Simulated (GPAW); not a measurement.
# Calculated records

```json
{"subject": "The basis that the transmission of a Na chain with one C atom in line needs", "lattice_ang": [[9.0, 0.0, 0.0], [0.0, 9.0, 0.0], [0.0, 0.0, 40.5884]], "atoms": [["Na", 0.5, 0.5, 0.0407], ["Na", 0.5, 0.5, 0.122], ["Na", 0.5, 0.5, 0.2033], ["Na", 0.5, 0.5, 0.2846], ["Na", 0.5, 0.5, 0.3659], ["Na", 0.5, 0.5, 0.4472], ["C", 0.5, 0.5, 0.5], ["Na", 0.5, 0.5, 0.5528], ["Na", 0.5, 0.5, 0.6341], ["Na", 0.5, 0.5, 0.7154], ["Na", 0.5, 0.5, 0.7967], ["Na", 0.5, 0.5, 0.878], ["Na", 0.5, 0.5, 0.9593]], "method": "GPAW LCAO, PAW setups; Landauer transmission from Green's functions with principal layers (ASE), zero bias (and 1 further level or step)", "program": "GPAW 26.7.0", "settings_of_one_run": "DZP basis, PBE, grid spacing 0.2 Å, smearing width 0.1 eV, energies (-3, 3, 0.075) eV, broadening 0.0001 eV, 1×1×2 SCF mesh, 9 k-points along the leads, period 13.2 Å, temperature 300 K, bias (0.1, 0.2, 0.5, 1, 1.5, 2) V", "cost": "6 runs, 5.5 min in all on 1 thread of AMD EPYC 9R45, shared host (the runs of this entry)", "notes": "The geometry was built from estimated bond lengths and not relaxed, so the numbers describe this model structure. The currents use the zero-bias T(E) throughout, which holds only while the bias is small against the distance to the nearest feature.", "results": {"conductance": "0.537 G₀", "transmission_at_the_fermi_level_mean_of_the_spins": "0.538", "thermopower": "9.30 μV/K"}}
```

[Logs are printed without paths, hosts, clocks, repeated set-up lines and the standing remarks that a program may print on its own settings, such as how far it seeks lower states.]

[Hosts, paths, dates, database ids (printed as entryN), source tags and the programs' standing remarks are cut or masked in the printed files.]
